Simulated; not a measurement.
Two G0W0 runs on SnH5CN2Cl3 (CH(NH2)2SnCl3).

The structure was built from a prototype and need not be the compound's stable phase.

```xyz
12
Lattice="5.7534 0.0565 0.5406 0.0565 5.9024 -0.0569 0.5406 -0.0569 5.7532" Properties=species:S:1:pos:R:3 pbc="T T T"
C    -0.0468    5.5648    0.0424
H    -0.3423    4.5577    0.3341
N     5.5357    0.2294    5.4083
N     0.8812    0.2253    0.7589
H     4.3145    5.6837   -0.8948
H     1.4277    5.6187    1.4383
H     5.7851    1.1545    5.0372
H     1.7965    1.0928    6.2653
Sn    3.1009    2.9032    3.1916
Cl    2.5447    2.9919    0.0356
Cl    3.1262   -0.4077    3.1689
Cl    0.5032    2.9390    3.2048
```

The structure was relaxed with PBE-D3(BJ). The runs that relaxed it are not among those shown. PAW set soft_2, made with PBE.

The first (start PBE, 4×4×4 mesh, 807 empty bands, screening to 150 eV; 1 × NVIDIA H100 80GB HBM3 (shared by 6 runs) with 3 threads of AMD EPYC 7R13 (Zen 3), shared host) gave, on its mesh: starting gap 2.35 eV, G0W0 gap 3.86 eV, RPA ε∞ (mean) 3.48, 5.7 min.

The second gave: starting gap 2.35 eV, G0W0 gap 3.68 eV, RPA ε∞ (mean) 3.50, 76 s.

Q: What was changed in the input? Choose among start, files, mesh, bands and cutoff, frequency model or another key.

Changed: empty bands from 807 to 204 and screening cutoff (eV) from 150.0 to 60. The starting gap stayed, which rules out the functional and points to the GW step. Other changes could give like numbers; this is the one that was made.

Limits: not at the basis limit; no spin-orbit coupling.

[Paths, hosts, dates, memory and timing lines, banners, echoed tables and standing remarks are left out of the program output.]

[Logs are printed without paths, hosts, clocks, repeated set-up lines and the standing remarks that a program may print on its own settings, such as how far it seeks lower states.]

[Runs of the session that timed out or met a known fault of the program may be left out.]

[Cells called generated may have been cut or substituted from an entry of the Crystallography Open Database or the Materials Project.]

[Hosts, paths, dates, database ids (printed as entryN), source tags and the programs' standing remarks are cut or masked in the printed files.]
